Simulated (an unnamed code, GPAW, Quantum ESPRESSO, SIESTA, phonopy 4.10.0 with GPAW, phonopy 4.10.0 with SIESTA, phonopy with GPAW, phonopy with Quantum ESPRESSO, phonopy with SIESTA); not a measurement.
# AgGeI3 (Pm-3m): frozen phonons in the unit cell, part 2 of 3

Wanted: relaxed cell and Γ modes of AgGeI3 (Pm-3m), from more than one program.

Quantum ESPRESSO 7.5; DFT LDA, scalar-relativistic, plane waves, JTH PAW pseudopotentials (first level; the others are named where they enter).

So far, highest optical zone-centre mode (no LO-TO term) (cm⁻¹): step 5 (force constants by phonopy, Quantum ESPRESSO LDA (own cell)) 113.

The structure was built from a prototype and need not be the compound's stable phase.

**7. Forces on displaced atoms, GPAW LDA (own cell)**

Level of this step: DFT LDA, scalar-relativistic, plane waves, GPAW PAW setups (GPAW).

forces.py

```python
import os
import numpy as np
from ase.io import read, write
from gpaw import GPAW, PW, FermiDirac
from glob import glob
from ase.parallel import parprint, world

def calculator(label):
    return GPAW(mode=PW(500), xc='LDA', kpts={'size': (6, 6, 6), 'gamma': True}, occupations=FermiDirac(0.1),
                convergence={'forces': 1e-4, 'density': 1e-7}, maxiter=200, txt=label + '.txt')

forces = []
for name in sorted(glob('POSCAR-*')):
    atoms = read(name, format='vasp')
    atoms.calc = calculator(name.replace('POSCAR', 'disp'))
    forces.append(atoms.get_forces())
    parprint(name, 'energy', round(atoms.get_potential_energy(), 6), 'eV  largest force', round(float(abs(forces[-1]).max()), 5), 'eV/A', flush=True)
if world.rank == 0:
    np.save('forces.npy', np.array(forces))
```

POSCAR

```
Ag Ge I 
 1.0000000000000000
     5.5515219999999967    0.0000000000000000    0.0000000000000000
     0.0000000000000000    5.5515219999999967    0.0000000000000000
     0.0000000000000000    0.0000000000000000    5.5515219999999967
 Ag  Ge  I  
   1   1   3
Direct
  0.0000000000000000  0.0000000000000000  0.0000000000000000
  0.5000000000000000  0.5000000000000000  0.5000000000000000
  0.5000000000000000  0.5000000000000000  0.0000000000000000
  0.5000000000000000  0.0000000000000000  0.5000000000000000
  0.0000000000000000  0.5000000000000000  0.5000000000000000
```

displace.py

```python
import phonopy
from phonopy.interface.calculator import read_crystal_structure, write_supercells_with_displacements

cell, info = read_crystal_structure('POSCAR', interface_mode='vasp')
ph = phonopy.Phonopy(cell, supercell_matrix=[1, 1, 1], primitive_matrix='P')
ph.generate_displacements(distance=0.01)
write_supercells_with_displacements('vasp', ph.supercell, ph.supercells_with_displacements)
ph.save('phonopy_disp.yaml')
print(len(ph.supercells_with_displacements), 'displaced supercells of', len(ph.supercell), 'atoms')
```

On the command line:

```bash
python displace.py
mpirun -n 4 gpaw python forces.py
```

The log of the run:

```text
POSCAR-001 energy -13.800893 eV  largest force 0.01302 eV/A
POSCAR-002 energy -13.800807 eV  largest force 0.01668 eV/A
POSCAR-003 energy -13.800721 eV  largest force 0.03031 eV/A
```

Worked out from the results:

| Quantity | Value |
| --- | --- |
| net force left over, by displaced cell | 0, 0, 0 eV/Å |

The largest force components lie between 0.013 and 0.030 eV/Å.

**8. Force constants by phonopy, GPAW LDA (own cell)**

phonons.py

```python
import numpy as np
import phonopy

ph = phonopy.load('phonopy_disp.yaml', produce_fc=False, is_nac=False)
f = np.load('forces.npy')
ph.forces = f - f.mean(axis=1, keepdims=True)
ph.produce_force_constants()
ph.symmetrize_force_constants()
ph.run_qpoints([[0, 0, 0]])
print('THz', np.round(ph.qpoints.frequencies[0], 3))
ph.set_irreps([0, 0, 0], degeneracy_tolerance=0.05)
ph.show_irreps()
```

On the command line:

```bash
python phonons.py
```

The log of the run:

```text
THz [-2.059 -2.059 -2.059 -0.899 -0.899 -0.899 -0.881 -0.881 -0.881 -0.
  0.     0.     3.467  3.467  3.467]

-------------------------------
  Irreducible representations
-------------------------------
q-point: [0. 0. 0.]
Point group: m-3m
Point group at q-point: m-3m

Original rotation matrices:

     1         2         3         4         5         6
 --------  --------  --------  --------  --------  --------
  1  0  0  -1  0  0   0 -1  0   0  1  0  -1  0  0   1  0  0
  0  1  0   0 -1  0   1  0  0  -1  0  0   0 -1  0   0  1  0
  0  0  1   0  0 -1   0  0  1   0  0 -1   0  0  1   0  0 -1

     7         8         9        10        11        12
 --------  --------  --------  --------  --------  --------
  0  1  0   0 -1  0   1  0  0  -1  0  0   0 -1  0   0  1  0
 -1  0  0   1  0  0   0 -1  0   0  1  0  -1  0  0   1  0  0
  0  0  1   0  0 -1   0  0 -1   0  0  1   0  0 -1   0  0  1

    13        14        15        16        17        18
 --------  --------  --------  --------  --------  --------
 -1  0  0   1  0  0   0  1  0   0 -1  0   0  0  1   0  0 -1
  0  1  0   0 -1  0   1  0  0  -1  0  0   1  0  0  -1  0  0
  0  0 -1   0  0  1   0  0 -1   0  0  1   0  1  0   0 -1  0

    19        20        21        22        23        24
 --------  --------  --------  --------  --------  --------
  0  0  1   0  0 -1   0  0  1   0  0 -1   0  0  1   0  0 -1
  0 -1  0   0  1  0  -1  0  0   1  0  0   0  1  0   0 -1  0
  1  0  0  -1  0  0   0 -1  0   0  1  0  -1  0  0   1  0  0

    25        26        27        28        29        30
 --------  --------  --------  --------  --------  --------
  0  0 -1   0  0  1   0  0 -1   0  0  1   0  0 -1   0  0  1
  1  0  0  -1  0  0   0 -1  0   0  1  0  -1  0  0   1  0  0
  0 -1  0   0  1  0  -1  0  0   1  0  0   0  1  0   0 -1  0

    31        32        33        34        35        36
 --------  --------  --------  --------  --------  --------
  0  0 -1   0  0  1   0  1  0   0 -1  0   1  0  0  -1  0  0
[...]
37        38        39        40        41        42
 --------  --------  --------  --------  --------  --------
[...]
43        44        45        46        47        48
 --------  --------  --------  --------  --------  --------
[...]
Transformation matrix:

 1.000  0.000  0.000
 0.000  1.000  0.000
 0.000  0.000  1.000

Rotation matrices after transformation matrix:

     E         i        C4        S4       C4^2       sgh
 --------  --------  --------  --------  --------  --------
[...]
C4        S4       C4^2       sgh       C2        sgd
 --------  --------  --------  --------  --------  --------
[...]
C4^2       sgh       C2        sgd       C3        S6
 --------  --------  --------  --------  --------  --------
[...]
C2        sgd       C3        S6        C4        S4
 --------  --------  --------  --------  --------  --------
[...]
C3        S6        C2        sgd       C3        S6
 --------  --------  --------  --------  --------  --------
[...]
C4        S4        C3        S6        C4        S4
 --------  --------  --------  --------  --------  --------
[...]
0  1  0   0 -1  0   0  0  1   0  0 -1   0  0  1   0  0 -1
  1  0  0  -1  0  0   1  0  0  -1  0  0   0 -1  0   0  1  0

    C3        S6        C2        sgd       C3        S6
 --------  --------  --------  --------  --------  --------
  0 -1  0   0  1  0  -1  0  0   1  0  0   0 -1  0   0  1  0
  0  0  1   0  0 -1   0  0  1   0  0 -1   0  0 -1   0  0  1
 -1  0  0   1  0  0   0  1  0   0 -1  0   1  0  0  -1  0  0

    C2        sgd       C3        S6        C4        S4
 --------  --------  --------  --------  --------  --------
 -1  0  0   1  0  0   0  1  0   0 -1  0   1  0  0  -1  0  0
  0  0 -1   0  0  1   0  0 -1   0  0  1   0  0 -1   0  0  1
  0 -1  0   0  1  0  -1  0  0   1  0  0   0  1  0   0 -1  0

Character table:

  1 (  -2.059): T1u
    ( 3,   0.0) ( 3, 180.0) ( 1,   0.0) ( 1, 180.0) ( 1, 180.0) ( 1,   0.0)
    ( 1,   0.0) ( 1, 180.0) ( 1, 180.0) ( 1,   0.0) ( 1, 180.0) ( 1,   0.0)
    ( 1, 180.0) ( 1,   0.0) ( 1, 180.0) ( 1,   0.0) ( 0,   0.0) ( 0,   0.0)
    ( 1, 180.0) ( 1,   0.0) ( 0,   0.0) ( 0,   0.0) ( 1,   0.0) ( 1, 180.0)
    ( 0,   0.0) ( 0,   0.0) ( 1, 180.0) ( 1,   0.0) ( 0,   0.0) ( 0,   0.0)
    ( 1,   0.0) ( 1, 180.0) ( 0,   0.0) ( 0,   0.0) ( 1,   0.0) ( 1, 180.0)
    ( 0,   0.0) ( 0,   0.0) ( 1, 180.0) ( 1,   0.0) ( 0,   0.0) ( 0,   0.0)
    ( 1, 180.0) ( 1,   0.0) ( 0,   0.0) ( 0,   0.0) ( 1,   0.0) ( 1, 180.0)

  4 (  -0.899): Not found. Try adjusting tolerance value in IRREPS.
    ( 6,   0.0) ( 6, 180.0) ( 0,   0.0) ( 0,   0.0) ( 2, 180.0) ( 2,   0.0)
    ( 0,   0.0) ( 0,   0.0) ( 2, 180.0) ( 2,   0.0) ( 0,   0.0) ( 0,   0.0)
    ( 2, 180.0) ( 2,   0.0) ( 0,   0.0) ( 0,   0.0) ( 0,   0.0) ( 0,   0.0)
    ( 0,   0.0) ( 0,   0.0) ( 0,   0.0) ( 0,   0.0) ( 0,   0.0) ( 0,   0.0)
    ( 0,   0.0) ( 0,   0.0) ( 0,   0.0) ( 0,   0.0) ( 0,   0.0) ( 0,   0.0)
    ( 0,   0.0) ( 0,   0.0) ( 0,   0.0) ( 0,   0.0) ( 0,   0.0) ( 0,   0.0)
    ( 0,   0.0) ( 0,   0.0) ( 0,   0.0) ( 0,   0.0) ( 0,   0.0) ( 0,   0.0)
    ( 0,   0.0) ( 0,   0.0) ( 0,   0.0) ( 0,   0.0) ( 0,   0.0) ( 0,   0.0)

 10 (  -0.000): T1u
[...]
13 (   3.467): T1u
    ( 3,   0.0) ( 3, 180.0) ( 1,   0.0) ( 1, 180.0) ( 1, 180.0) ( 1,   0.0)
    ( 1,   0.0) ( 1, 180.0) ( 1, 180.0) ( 1,   0.0) ( 1, 180.0) ( 1,   0.0)
    ( 1, 180.0) ( 1,   0.0) ( 1, 180.0) ( 1,   0.0) ( 0,   0.0) ( 0,   0.0)
    ( 1, 180.0) ( 1,   0.0) ( 0,   0.0) ( 0,   0.0) ( 1,   0.0) ( 1, 180.0)
    ( 0,   0.0) ( 0,   0.0) ( 1, 180.0) ( 1,   0.0) ( 0,   0.0) ( 0,   0.0)
    ( 1,   0.0) ( 1, 180.0) ( 0,   0.0) ( 0,   0.0) ( 1,   0.0) ( 1, 180.0)
    ( 0,   0.0) ( 0,   0.0) ( 1, 180.0) ( 1,   0.0) ( 0,   0.0) ( 0,   0.0)
    ( 1, 180.0) ( 1,   0.0) ( 0,   0.0) ( 0,   0.0) ( 1,   0.0) ( 1, 180.0)
```

Numbers from this step:

| Item | Value |
| --- | --- |
| highest optical zone-centre mode (no LO-TO term) | 115.7 cm⁻¹ |
| lowest optical zone-centre mode | -68.68 cm⁻¹ |

No LO-TO term; unit eigenvectors of the mass-weighted matrix. Modes at Γ, with each element's share of the kinetic energy (negative means imaginary):

| mode | frequency (cm⁻¹) | Ag % | Ge % | I % |
| --- | --- | --- | --- | --- |
| 1 | -68.7 | 67 | 3 | 30 |
| 2 | -68.7 | 67 | 3 | 30 |
| 3 | -68.7 | 67 | 3 | 30 |
| 4 | -30.0 | 0 | 0 | 100 |
| 5 | -30.0 | 0 | 0 | 100 |
| 6 | -30.0 | 0 | 0 | 100 |
| 7 | -29.4 | 14 | 67 | 20 |
| 8 | -29.4 | 14 | 67 | 20 |
| 9 | -29.4 | 14 | 67 | 20 |
| 10 | 0.0 | 19 | 13 | 68 |
| 11 | 0.0 | 19 | 13 | 68 |
| 12 | 0.0 | 19 | 13 | 68 |
| 13 | 115.7 | 0 | 17 | 83 |
| 14 | 115.7 | 0 | 17 | 83 |
| 15 | 115.7 | 0 | 17 | 83 |

The highest optical mode goes from 113.4 cm⁻¹ in the first level to 115.7 cm⁻¹, in a cell 0.1 % larger.

**9. Side by side: Quantum ESPRESSO LDA JTH PAW 50 (own cell) and GPAW LDA 500 (own cell)**

Modes are matched by rank at each shared wavevector, so modes of unlike symmetry can be paired where their order differs.

Numbers from this step:

```yaml
root_mean_square_difference: 2.74 cm⁻¹
largest_difference: 4.79 cm⁻¹
```

Mode numbers are those of the first run; the acoustic modes at Γ are left out. Frequencies side by side, by row:

| q (reciprocal lattice) | mode | Quantum ESPRESSO LDA JTH PAW 50 (own cell) (cm⁻¹) | GPAW LDA 500 (own cell) (cm⁻¹) |
| --- | --- | --- | --- |
| 0 0 0 | 1 | -69.31 | -68.68 |
| 0 0 0 | 2 | -69.31 | -68.68 |
| 0 0 0 | 3 | -69.31 | -68.68 |
| 0 0 0 | 4 | -34.77 | -29.98 |
| 0 0 0 | 5 | -34.77 | -29.98 |
| 0 0 0 | 6 | -34.77 | -29.98 |
| 0 0 0 | 7 | -30.7 | -29.39 |
| 0 0 0 | 8 | -30.7 | -29.39 |
| 0 0 0 | 9 | -30.7 | -29.39 |
| 0 0 0 | 13 | 113.4 | 115.7 |
| 0 0 0 | 14 | 113.4 | 115.7 |
| 0 0 0 | 15 | 113.4 | 115.7 |

The largest difference on the solved modes is 4.8 cm⁻¹, 4.2 % of the first level's highest frequency, between 35i and 30i cm⁻¹ as paired by rank.

**10. The level's own cell, SIESTA LDA TZP**

A level has its own equilibrium cell, which is sought here; levels that aren't relaxed below take the first one's cell. Strictly confined atomic orbitals (TZP) keep the basis small; forces then carry an error of the basis and a ripple from the real-space grid.

This step: DFT LDA, numerical atomic orbitals (TZP), PseudoDojo norm-conserving pseudopotentials converted to PSML (SIESTA 5.4.2).

relax.py

```python
import os
import numpy as np
from ase.io import read, write
from ase.units import Rydberg
from ase.calculators.siesta import Siesta
from ase.calculators.siesta.parameters import Species
from ase.constraints import FixSymmetry
from ase.optimize import BFGS
from ase.filters import FrechetCellFilter

def calculator(label):
    return Siesta(label='siesta', directory=label, command='mpirun -n 4 siesta < PREFIX.fdf > PREFIX.out', xc='PW92', basis_set='TZP',
                  energy_shift=0.01 * Rydberg, mesh_cutoff=800 * Rydberg, spin='non-polarized', pseudo_path=os.path.abspath('pseudo'), symlink_pseudos=True,
                  species=[Species(symbol=e, basis_set='TZP', pseudopotential=e + '.psml') for e in ['Ag', 'Ge', 'I']],
                  fdf_arguments={'kgrid.MonkhorstPack': ['6 0 0 0.0', '0 6 0 0.0', '0 0 6 0.0'], 'SCF.DM.Tolerance': 1e-6, 'MaxSCFIterations': 200, 'SCF.MustConverge': True,
                                 'ElectronicTemperature': '0.1 eV', 'SCF.Mixer.Weight': 0.2, 'SCF.Mixer.History': 8, 'Diag.ParallelOverK': True,
                                 'Grid.CellSampling': ['0.5 0.5 0.0', '0.5 0.0 0.5', '0.0 0.5 0.5']})

atoms = read('POSCAR')
atoms.set_constraint(FixSymmetry(atoms, symprec=1e-3))
atoms.calc = calculator('relax')
opt = BFGS(FrechetCellFilter(atoms), trajectory='relax.traj')
if not opt.run(fmax=0.002, steps=80):
    raise RuntimeError('relaxation not converged')
print('cell', atoms.cell.cellpar().round(4), 'volume per atom', round(atoms.get_volume() / len(atoms), 4))
```

POSCAR

```
Ag Ge I 
 1.0000000000000000
     5.5488003999999975    0.0000000000000000    0.0000000000000000
     0.0000000000000000    5.5488003999999975    0.0000000000000000
     0.0000000000000000    0.0000000000000000    5.5488003999999975
 Ag  Ge  I  
   1   1   3
Direct
  0.0000000000000000  0.0000000000000000  0.0000000000000000
  0.5000000000000000  0.5000000000000000  0.5000000000000000
  0.5000000000000000  0.5000000000000000  0.0000000000000000
  0.5000000000000000  0.0000000000000000  0.5000000000000000
  0.0000000000000000  0.5000000000000000  0.5000000000000000
```

On the command line:

```bash
python relax.py
```

The log of the run:

```text
[clock times left out]
Step          Energy          fmax
BFGS:    0    -7702.437168        0.265801
BFGS:    1    -7702.440127        0.250453
BFGS:    2    -7702.462352        0.017341
BFGS:    3    -7702.462439        0.001246
cell [ 5.4807  5.4807  5.4807 90.     90.     90.    ] volume per atom 32.9258
```

Step by step:

| step | energy less that of the first step (eV) | volume (Å³) |
| --- | --- | --- |
| 1 | 0.0000 | 170.84 |
| 2 | -0.0030 | 170.45 |
| 3 | -0.0252 | 164.23 |
| 4 | -0.0253 | 164.63 |

| conventional cell, symmetrised | before | after | change |
| --- | --- | --- | --- |
| a (Å) | 5.549 | 5.481 | -1.2 % |
| b (Å) | 5.549 | 5.481 | -1.2 % |
| c (Å) | 5.549 | 5.481 | -1.2 % |
| volume (Å³/atom) | 34.17 | 32.93 | -3.6 % |

Final coordinates:

```
CELL_PARAMETERS angstrom
5.48069 0.00000 0.00000
0.00000 5.48069 0.00000
0.00000 0.00000 5.48069
ATOMIC_POSITIONS crystal
Ag 0.00000 0.00000 0.00000
Ge 0.50000 0.50000 0.50000
I 0.50000 0.50000 0.00000
I 0.50000 0.00000 0.50000
I 0.00000 0.50000 0.50000
```

Worked out from the results:

| Quantity | Value |
| --- | --- |
| volume per atom | 32.93 Å³ |

Its volume is 3.6 % below that of the first level.

**11. Forces on displaced atoms, SIESTA LDA TZP (own cell)**

forces.py

```python
import os
import numpy as np
from ase.io import read, write
from ase.units import Rydberg
from ase.calculators.siesta import Siesta
from ase.calculators.siesta.parameters import Species
from glob import glob

def calculator(label):
    return Siesta(label='siesta', directory=label, command='mpirun -n 4 siesta < PREFIX.fdf > PREFIX.out', xc='PW92', basis_set='TZP',
                  energy_shift=0.01 * Rydberg, mesh_cutoff=800 * Rydberg, spin='non-polarized', pseudo_path=os.path.abspath('pseudo'), symlink_pseudos=True,
                  species=[Species(symbol=e, basis_set='TZP', pseudopotential=e + '.psml') for e in ['Ag', 'Ge', 'I']],
                  fdf_arguments={'kgrid.MonkhorstPack': ['6 0 0 0.0', '0 6 0 0.0', '0 0 6 0.0'], 'SCF.DM.Tolerance': 1e-6, 'MaxSCFIterations': 200, 'SCF.MustConverge': True,
                                 'ElectronicTemperature': '0.1 eV', 'SCF.Mixer.Weight': 0.2, 'SCF.Mixer.History': 8, 'Diag.ParallelOverK': True,
                                 'Grid.CellSampling': ['0.5 0.5 0.0', '0.5 0.0 0.5', '0.0 0.5 0.5']})

forces = []
for name in sorted(glob('POSCAR-*')):
    atoms = read(name, format='vasp')
    atoms.calc = calculator(name.replace('POSCAR', 'disp'))
    forces.append(atoms.get_forces())
    print(name, 'energy', round(atoms.get_potential_energy(), 6), 'eV  largest force', round(float(abs(forces[-1]).max()), 5), 'eV/A', flush=True)
np.save('forces.npy', np.array(forces))
```

POSCAR

```
Ag Ge I 
 1.0000000000000000
     5.4806947000000008    0.0000000000000000    0.0000000000000000
     0.0000000000000000    5.4806947000000008    0.0000000000000000
     0.0000000000000000    0.0000000000000000    5.4806947000000008
 Ag  Ge  I  
   1   1   3
Direct
  0.0000000000000000  0.0000000000000000  0.0000000000000000
  0.5000000000000000  0.5000000000000000  0.5000000000000000
  0.5000000000000000  0.5000000000000000  0.0000000000000000
  0.5000000000000000  0.0000000000000000  0.5000000000000000
  0.0000000000000000  0.5000000000000000  0.5000000000000000
```

displace.py is that of step 7.

On the command line:

```bash
python displace.py
python forces.py
```

The log of the run:

```text
POSCAR-001 energy -7702.436611 eV  largest force 0.01246 eV/A
POSCAR-002 energy -7702.43648 eV  largest force 0.04 eV/A
POSCAR-003 energy -7702.436388 eV  largest force 0.05009 eV/A
```

Numbers from this step:

```
net force left over, by displaced cell : 3.90e-4, 4.00e-5, 1.80e-4 eV/Å
```

The largest force components lie between 0.012 and 0.050 eV/Å.

**12. From forces to phonons, SIESTA LDA TZP (own cell)**

phonons.py is that of step 8.

On the command line:

```bash
python phonons.py
```

The log of the run:

```text
THz [-2.262 -2.262 -2.262 -1.326 -1.326 -1.326 -1.314 -1.314 -1.314 -0.
 -0.    -0.     4.714  4.714  4.714]

-------------------------------
  Irreducible representations
-------------------------------
q-point: [0. 0. 0.]
Point group: m-3m
Point group at q-point: m-3m

Original rotation matrices:

     1         2         3         4         5         6
 --------  --------  --------  --------  --------  --------
  1  0  0  -1  0  0   0 -1  0   0  1  0  -1  0  0   1  0  0
  0  1  0   0 -1  0   1  0  0  -1  0  0   0 -1  0   0  1  0
  0  0  1   0  0 -1   0  0  1   0  0 -1   0  0  1   0  0 -1

     7         8         9        10        11        12
 --------  --------  --------  --------  --------  --------
[...]
13        14        15        16        17        18
 --------  --------  --------  --------  --------  --------
[...]
37        38        39        40        41        42
[...]
43        44        45        46        47        48
[...]
Transformation matrix:

 1.000  0.000  0.000
 0.000  1.000  0.000
[...]
C2        sgd       C3        S6        C4        S4
[...]
C3        S6        C2        sgd       C3        S6
[...]
C4        S4        C3        S6        C4        S4
[...]
C3        S6        C2        sgd       C3        S6
 --------  --------  --------  --------  --------  --------
[...]
C2        sgd       C3        S6        C4        S4
 --------  --------  --------  --------  --------  --------
[...]
0  0 -1   0  0  1   0  0 -1   0  0  1   0  0 -1   0  0  1
  0 -1  0   0  1  0  -1  0  0   1  0  0   0  1  0   0 -1  0

Character table:

  1 (  -2.262): T1u
    ( 3,   0.0) ( 3, 180.0) ( 1,   0.0) ( 1, 180.0) ( 1, 180.0) ( 1,   0.0)
    ( 1,   0.0) ( 1, 180.0) ( 1, 180.0) ( 1,   0.0) ( 1, 180.0) ( 1,   0.0)
    ( 1, 180.0) ( 1,   0.0) ( 1, 180.0) ( 1,   0.0) ( 0,   0.0) ( 0,   0.0)
[...]
4 (  -1.326): Not found. Try adjusting tolerance value in IRREPS.
[...]
10 (  -0.000): T1u
[...]
13 (   4.714): T1u
[...]
( 0,   0.0) ( 0,   0.0) ( 1, 180.0) ( 1,   0.0) ( 0,   0.0) ( 0,   0.0)
    ( 1, 180.0) ( 1,   0.0) ( 0,   0.0) ( 0,   0.0) ( 1,   0.0) ( 1, 180.0)
```

Worked out from the results:

```
highest optical zone-centre mode (no LO-TO term) : 157.2 cm⁻¹
lowest optical zone-centre mode                  : -75.44 cm⁻¹
```

No LO-TO term; unit eigenvectors of the mass-weighted matrix. The modes at Γ (shares of kinetic energy by element, %) (negative means imaginary):

| mode | frequency (cm⁻¹) | Ag % | Ge % | I % |
| --- | --- | --- | --- | --- |
| 1 | -75.4 | 43 | 14 | 43 |
| 2 | -75.4 | 43 | 14 | 43 |
| 3 | -75.4 | 43 | 14 | 43 |
| 4 | -44.2 | 38 | 42 | 19 |
| 5 | -44.2 | 38 | 42 | 19 |
| 6 | -44.2 | 38 | 42 | 19 |
| 7 | -43.8 | 0 | 0 | 100 |
| 8 | -43.8 | 0 | 0 | 100 |
| 9 | -43.8 | 0 | 0 | 100 |
| 10 | 0.0 | 19 | 13 | 68 |
| 11 | 0.0 | 19 | 13 | 68 |
| 12 | 0.0 | 19 | 13 | 68 |
| 13 | 157.2 | 0 | 30 | 70 |
| 14 | 157.2 | 0 | 30 | 70 |
| 15 | 157.2 | 0 | 30 | 70 |

Displacements in mode 1 (-75.4 cm⁻¹), the largest set to 1:
```
Ag1  0.06  0.24  1.00
Ge2  0.04  0.17  0.71
I3  -0.04 -0.15  0.05
I4  -0.04  0.01 -0.65
I5   0.00 -0.15 -0.65
```

Displacements in mode 6 (-44.2 cm⁻¹), the largest set to 1:
```
Ag1 -0.13  0.08 -0.78
Ge2  0.16 -0.10  1.00
I3  -0.03  0.02  0.44
I4  -0.03 -0.04 -0.18
I5   0.07  0.02 -0.18
```

The highest optical mode goes from 113 cm⁻¹ in the first level to 157 cm⁻¹, in a cell 3.6 % smaller, far more than the cell should explain.

**13. The two compared: Quantum ESPRESSO LDA JTH PAW 50 (own cell) and SIESTA LDA TZP (own cell)**

Modes are paired by rank here, not by symmetry.

The SIESTA run has an energy shift of 0.01 Ry.

Numbers from this step:

```yaml
root_mean_square_difference: 23.56 cm⁻¹
largest_difference: 43.82 cm⁻¹
```

Mode numbers are those of the first run; the acoustic modes at Γ are left out. Frequencies side by side, by row:

| q (reciprocal lattice) | mode | Quantum ESPRESSO LDA JTH PAW 50 (own cell) (cm⁻¹) | SIESTA LDA TZP (own cell) (cm⁻¹) |
| --- | --- | --- | --- |
| 0 0 0 | 1 | -69.31 | -75.44 |
| 0 0 0 | 2 | -69.31 | -75.44 |
| 0 0 0 | 3 | -69.31 | -75.44 |
| 0 0 0 | 4 | -34.77 | -44.24 |
| 0 0 0 | 5 | -34.77 | -44.24 |
| 0 0 0 | 6 | -34.77 | -44.24 |
| 0 0 0 | 7 | -30.7 | -43.84 |
| 0 0 0 | 8 | -30.7 | -43.84 |
| 0 0 0 | 9 | -30.7 | -43.84 |
| 0 0 0 | 13 | 113.4 | 157.2 |
| 0 0 0 | 14 | 113.4 | 157.2 |
| 0 0 0 | 15 | 113.4 | 157.2 |

The largest difference on the solved modes is 43.8 cm⁻¹, 39 % of the first level's highest frequency, between 113 and 157 cm⁻¹ as paired by rank.

[end of part 2 of 3]

[Host names and launcher messages were left out of these logs when they were recorded.]

[Logs are printed without paths, hosts, clocks, repeated set-up lines and the standing remarks that a program may print on its own settings, such as how far it seeks lower states.]

[Hosts, paths, dates, database ids (printed as entryN), source tags and the programs' standing remarks are cut or masked in the printed files.]
